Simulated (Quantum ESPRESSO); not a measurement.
# In2S2, 1 layer: a series in biaxial strain, part 2 of 8

Wanted: a table for In2S2, 1 layer against biaxial strain, and what can be fitted to it.

Quantum ESPRESSO 7.5; plane-wave DFT, PBE, GBRV ultrasoft pseudopotentials.

So far. Step 2 (Relaxing cell and ions of the reference):  The last row is no step: it is a fresh SCF in the final cell with a new plane-wave basis, -0 meV from the row before.

## Step 3: Relaxing the ions, -4 %

m0.relax.in reads:

```
&control
  prefix = 'm0.relax'
  outdir = './out'
  pseudo_dir = './pseudo'
  nstep = 40
  forc_conv_thr = 0.0003
  calculation = 'relax'
  tstress = .true.
/
&system
  ibrav = 0
  nat = 4
  ntyp = 2
  ecutwfc = 50
  ecutrho = 250
  occupations = 'smearing'
  smearing = 'fd'
  degauss = 0.002
/
&electrons
  conv_thr = 1e-09
  mixing_beta = 0.4
  electron_maxstep = 120
  mixing_mode = 'plain'
/
&ions
/
ATOMIC_SPECIES
  S   32.0600  s_pbe_v1.4.uspp.F.UPF
  In  114.8180  in_pbe_v1.4.uspp.F.UPF
CELL_PARAMETERS angstrom
  3.75891143808000 0.00000000000000 0.00000000000000
  -1.87945571904000 3.25531279584000 0.00000000000000
  0.00000000000000 0.00000000000000 20.01255609800000
ATOMIC_POSITIONS crystal
  S   0.333333333300 0.666666666700 0.370537167500
  In  0.000000000000 0.000000000000 0.429412150600
  In  0.000000000000 0.000000000000 0.570587849400
  S   0.333333333300 0.666666666700 0.629462832500
K_POINTS automatic
  12 12 1 0 0 0
```

Command:

```
$ OMP_NUM_THREADS=1 mpirun -n 4 pw.x -nk 4 -in m0.relax.in > m0.relax.out
```

What it wrote:

```text
[banner, memory and clock lines left out]
Program PWSCF v.7.5 starts
[citation notice left out]

[...]
Message from routine setup:
[...]
bravais-lattice index     =            0
     lattice parameter (alat)  =       7.1033  a.u.
     unit-cell volume          =    1652.5476 (a.u.)^3
     number of atoms/cell      =            4
     number of atomic types    =            2
     number of electrons       =        38.00
     number of Kohn-Sham states=           23
     kinetic-energy cutoff     =      50.0000  Ry
     charge density cutoff     =     250.0000  Ry
     scf convergence threshold =      1.0E-09
     mixing beta               =       0.4000
     number of iterations used =            8  plain     mixing
     energy convergence thresh.=      1.0E-04
     force convergence thresh. =      3.0E-04
     Exchange-correlation=  SLA  PW   PBX  PBC
                           (   1   4   3   4   0   0   0)
     nstep                     =           40

[...]
PseudoPot. # 1 for S  read from file:
     ./pseudo/s_pbe_v1.4.uspp.F.UPF
     Pseudo is Ultrasoft + core correction, Zval =  6.0
     Generated by new atomic code, or converted to UPF format
     Using radial grid of  907 points,  6 beta functions with:
                l(1) =   0
                l(2) =   0
                l(3) =   1
                l(4) =   1
                l(5) =   2
                l(6) =   2
     Q(r) pseudized with  8 coefficients,  rinner =    1.300   1.300   1.300
                                                       1.300   1.300

     PseudoPot. # 2 for In read from file:
     ./pseudo/in_pbe_v1.4.uspp.F.UPF
     Pseudo is Ultrasoft + core correction, Zval = 13.0
     Generated by new atomic code, or converted to UPF format
     Using radial grid of  889 points,  6 beta functions with:
                l(1) =   0
                l(2) =   0
                l(3) =   1
                l(4) =   1
                l(5) =   2
                l(6) =   2
     Q(r) pseudized with  6 coefficients,  rinner =    1.400   1.400   1.400
                                                       1.400   1.400

     atomic species   valence    mass     pseudopotential
     S                 6.00    32.06000     S ( 1.00)
     In               13.00   114.81800     In( 1.00)

     12 Sym. Ops. (no inversion) found

[...]
number of k points=    19  Fermi-Dirac smearing, width (Ry)=  0.0020
[...]
Dense  grid:   110105 G-vectors     FFT dimensions: (  36,  36, 192)

     Smooth grid:    78747 G-vectors     FFT dimensions: (  32,  32, 180)

     Initial potential from superposition of free atoms

     starting charge      34.9999, renormalised to      38.0000

     negative rho (up, down):  4.649E-04 0.000E+00
     Starting wfcs are   26 randomized atomic wfcs

     per-process dynamical memory:    90.1 Mb

     Self-consistent Calculation

     iteration #  1     ecut=    50.00 Ry     beta= 0.40
     Davidson diagonalization with overlap
     ethr =  1.00E-02,  avg # of iterations =  3.1

     negative rho (up, down):  4.085E-04 0.000E+00

     total energy              =    -314.48786831 Ry
     estimated scf accuracy    <       3.93924039 Ry

     iteration #  2     ecut=    50.00 Ry     beta= 0.40
[...]
negative rho (up, down):  4.639E-04 0.000E+00

[...]
total energy              =    -315.28730764 Ry
     estimated scf accuracy    <       0.05982175 Ry

     iteration #  3     ecut=    50.00 Ry     beta= 0.40
[...]
negative rho (up, down):  5.072E-04 0.000E+00

[...]
total energy              =    -315.29866657 Ry
     estimated scf accuracy    <       0.02124925 Ry

     iteration #  4     ecut=    50.00 Ry     beta= 0.40
[...]
negative rho (up, down):  5.416E-04 0.000E+00

[...]
total energy              =    -315.29857375 Ry
     estimated scf accuracy    <       0.00634308 Ry

     iteration #  5     ecut=    50.00 Ry     beta= 0.40
[...]
negative rho (up, down):  5.541E-04 0.000E+00

[...]
total energy              =    -315.29920097 Ry
     estimated scf accuracy    <       0.00044193 Ry

     iteration #  6     ecut=    50.00 Ry     beta= 0.40
[...]
negative rho (up, down):  5.644E-04 0.000E+00

[...]
total energy              =    -315.29921993 Ry
     estimated scf accuracy    <       0.00008622 Ry

[...]
iteration # 12     ecut=    50.00 Ry     beta= 0.40
[...]
negative rho (up, down):  5.740E-04 0.000E+00

[...]
total energy              =    -315.29925234 Ry
     estimated scf accuracy    <          6.9E-09 Ry

     iteration # 13     ecut=    50.00 Ry     beta= 0.40
[...]
negative rho (up, down):  5.742E-04 0.000E+00

[...]
total energy              =    -315.29925235 Ry
     estimated scf accuracy    <          7.6E-09 Ry

     iteration # 14     ecut=    50.00 Ry     beta= 0.40
[...]
negative rho (up, down):  5.743E-04 0.000E+00

[...]
total energy              =    -315.29925235 Ry
     estimated scf accuracy    <          4.4E-09 Ry

     iteration # 15     ecut=    50.00 Ry     beta= 0.40
[...]
negative rho (up, down):  5.745E-04 0.000E+00

[...]
End of self-consistent calculation

          k = 0.0000 0.0000 0.0000 (  9763 PWs)   bands (ev):

   -15.1053 -14.9247 -14.9247 -14.8627 -14.8627 -14.7768 -14.7768 -14.7660
   -14.6073 -14.6073 -13.9379 -13.6877  -6.5792  -4.2772  -1.8401  -1.8401
    -1.7815  -1.7815  -1.3389   0.9606   2.4108   4.8036   4.8036

          k = 0.0000 0.0962 0.0000 (  9786 PWs)   bands (ev):

   -15.1206 -14.9498 -14.9481 -14.9190 -14.8539 -14.7822 -14.7741 -14.7121
   -14.6079 -14.6008 -13.8314 -13.5986  -6.5223  -4.2781  -2.2450  -2.1737
    -1.9301  -1.8628  -1.2878   1.2830   2.7804   4.3197   4.6422

[...]
the Fermi energy is     0.0543 ev

!    total energy              =    -315.29925235 Ry
     estimated scf accuracy    <          3.0E-11 Ry
     smearing contrib. (-TS)   =      -0.00000000 Ry
     internal energy E=F+TS    =    -315.29925235 Ry

[...]
atom    4 type  1   force =    -0.00000000   -0.00000000    0.02806607

     Total force =     0.056773     Total SCF correction =     0.000024

     Computing stress (Cartesian axis) and pressure

     negative rho (up, down):  5.745E-04 0.000E+00
          total   stress  (Ry/bohr**3)                   (kbar)     P=       22.58
   0.00019454  -0.00000000   0.00000000           28.62       -0.00        0.00
  -0.00000000   0.00019454  -0.00000000           -0.00       28.62       -0.00
   0.00000000  -0.00000000   0.00007138            0.00       -0.00       10.50

     BFGS Geometry Optimization
     Energy error            =      3.2E-03 Ry
     Gradient error          =      2.9E-02 Ry/Bohr

     number of scf cycles    =   1
     number of bfgs steps    =   0

     energy             new  =    -315.2992523506 Ry

     new trust radius        =       0.0287034800 bohr
     new conv_thr            =       0.0000000010 Ry

ATOMIC_POSITIONS (crystal)
S                0.3333333333        0.6666666667        0.3697950372
In               0.0000000000        0.0000000000        0.4301711355
In               0.0000000000        0.0000000000        0.5698288645
S                0.3333333333        0.6666666667        0.6302049628

[...]
NEW-OLD atomic charge density approx. for the potential

     negative rho (up, down):  5.619E-04 0.000E+00

     per-process dynamical memory:    94.1 Mb

[...]
!    total energy              =    -315.30179349 Ry
[...]
Total force =     0.033086     Total SCF correction =     0.000167
[...]
number of bfgs steps    =   1
[...]
energy             new  =    -315.3017934921 Ry
[...]
new trust radius        =       0.0315738280 bohr
[...]
!    total energy              =    -315.30302289 Ry
[...]
Total force =     0.013517     Total SCF correction =     0.000068
[...]
number of bfgs steps    =   2
[...]
energy             new  =    -315.3030228907 Ry
[...]
new trust radius        =       0.0226315080 bohr
[...]
!    total energy              =    -315.30330227 Ry
[...]
Total force =     0.010931     Total SCF correction =     0.000019
[...]
number of bfgs steps    =   3
[...]
energy             new  =    -315.3033022732 Ry
[...]
new trust radius        =       0.0175006763 bohr
[...]
!    total energy              =    -315.30347476 Ry
[...]
Total force =     0.011145     Total SCF correction =     0.000007
[...]
number of bfgs steps    =   4
[...]
energy             new  =    -315.3034747570 Ry
[...]
new trust radius        =       0.0192507440 bohr
[...]
!    total energy              =    -315.30367053 Ry
[...]
Total force =     0.009877     Total SCF correction =     0.000020
[...]
number of bfgs steps    =   5
[...]
energy             new  =    -315.3036705298 Ry
[...]
new trust radius        =       0.0288761160 bohr
[...]
!    total energy              =    -315.30389071 Ry
[...]
Total force =     0.005635     Total SCF correction =     0.000005
[...]
number of bfgs steps    =   6
[...]
energy             new  =    -315.3038907067 Ry
[...]
new trust radius        =       0.0133735566 bohr
[...]
!    total energy              =    -315.30393952 Ry
[...]
Total force =     0.001726     Total SCF correction =     0.000006
[...]
number of bfgs steps    =   7
[...]
energy             new  =    -315.3039395191 Ry
[...]
new trust radius        =       0.0022068729 bohr
[...]
Self-consistent Calculation

     iteration #  1     ecut=    50.00 Ry     beta= 0.40
     Davidson diagonalization with overlap
     ethr =  1.00E-06,  avg # of iterations =  3.0

     Threshold (ethr) on eigenvalues was too large:
     Diagonalizing with lowered threshold

     Davidson diagonalization with overlap
     ethr =  2.38E-08,  avg # of iterations =  3.1

     negative rho (up, down):  5.637E-04 0.000E+00

     total energy              =    -315.30393872 Ry
     estimated scf accuracy    <       0.00000958 Ry

[...]
iteration #  8     ecut=    50.00 Ry     beta= 0.40
[...]
negative rho (up, down):  5.633E-04 0.000E+00

[...]
End of self-consistent calculation

          k = 0.0000 0.0000 0.0000 (  9763 PWs)   bands (ev):

   -15.1212 -14.9487 -14.9487 -14.8841 -14.8841 -14.8317 -14.8317 -14.7081
   -14.6546 -14.6546 -13.7943 -13.6106  -6.7739  -4.4364  -1.6967  -1.6967
    -1.6437  -1.6437  -1.5607   0.8768   2.4773   4.5564   4.8479

          k = 0.0000 0.0962 0.0000 (  9786 PWs)   bands (ev):

   -15.1245 -14.9801 -14.9440 -14.9318 -14.8756 -14.8362 -14.8285 -14.7084
   -14.6554 -14.6345 -13.6967 -13.5208  -6.7139  -4.4312  -2.0895  -2.0262
    -1.7815  -1.7203  -1.5153   1.1651   2.8436   4.3249   4.6813

[...]
the Fermi energy is    -0.0700 ev

!    total energy              =    -315.30394266 Ry
     estimated scf accuracy    <          1.4E-12 Ry
     smearing contrib. (-TS)   =      -0.00000000 Ry
     internal energy E=F+TS    =    -315.30394266 Ry

     The total energy is F=E-TS. E is the sum of the following terms:
     one-electron contribution =   -1239.79207898 Ry
     hartree contribution      =     635.10743060 Ry
     xc contribution           =     -92.52264107 Ry
     ewald contribution        =     381.90334679 Ry

     convergence has been achieved in   8 iterations

     negative rho (up, down):  5.633E-04 0.000E+00

     Forces acting on atoms (cartesian axes, Ry/au):

     atom    1 type  1   force =     0.00000000    0.00000000    0.00020193
     atom    2 type  2   force =     0.00000000    0.00000000   -0.00019376
     atom    3 type  2   force =     0.00000000    0.00000000    0.00019376
     atom    4 type  1   force =     0.00000000    0.00000000   -0.00020193

     Total force =     0.000396     Total SCF correction =     0.000008

     Computing stress (Cartesian axis) and pressure

     negative rho (up, down):  5.633E-04 0.000E+00
          total   stress  (Ry/bohr**3)                   (kbar)     P=       11.57
   0.00011938   0.00000000  -0.00000000           17.56        0.00       -0.00
   0.00000000   0.00011938  -0.00000000            0.00       17.56       -0.00
  -0.00000000  -0.00000000  -0.00000281           -0.00       -0.00       -0.41

     Energy error            =      3.1E-06 Ry
     Gradient error          =      2.0E-04 Ry/Bohr

     bfgs converged in   9 scf cycles and   8 bfgs steps
     (criteria: energy <  1.0E-04 Ry, force <  3.0E-04 Ry/Bohr)

     End of BFGS Geometry Optimization

     Final energy             =    -315.3039426569 Ry

     File ./out/m0.relax.bfgs deleted, as requested
Begin final coordinates

ATOMIC_POSITIONS (crystal)
S                0.3333333333        0.6666666667        0.3663228224
In              -0.0000000000       -0.0000000000        0.4296714444
In               0.0000000000       -0.0000000000        0.5703285556
S                0.3333333333        0.6666666667        0.6336771776
End final coordinates

[...]
```

Run time: 4.9 min. Hardware: 4 MPI ranks of Intel Xeon Platinum 8259CL at 2.50GHz (Skylake/Cascade Lake), shared host; peak memory 0.84 GiB; 20 min of CPU time.

Relaxation path:

```csv
step,energy less that of the first step (eV),largest force (eV/Å)
1,0.0000,0.7380
2,-0.0346,0.4816
3,-0.0513,0.2457
4,-0.0551,0.1588
5,-0.0574,0.1937
6,-0.0601,0.1788
7,-0.0631,0.1004
8,-0.0638,0.0268
9,-0.0638,0.0052
```

The atoms that moved most (Å):

```csv
atom,dx,dy,dz,length
S1,0.000,0.000,-0.084,0.084
S4,0.000,0.000,0.084,0.084
In2,0.000,0.000,0.005,0.005
In3,0.000,0.000,-0.005,0.005
```

The relaxation lowers the energy by 16 meV an atom.

Numbers from this step:

* free energy: -4289.9287 eV
* Fermi energy: -0.07 eV

(Continued in part 3 of 8.)

[Logs are printed without paths, hosts, clocks, repeated set-up lines and the standing remarks that a program may print on its own settings, such as how far it seeks lower states.]

[Hosts, paths, dates, database ids (printed as entryN), source tags and the programs' standing remarks are cut or masked in the printed files.]

[Maps of the electrostatic potential energy from the unnamed code leave out the sawtooth potential of an applied field or a dipole correction, so their vacuum need not be flat; planar profiles and work functions include it.]
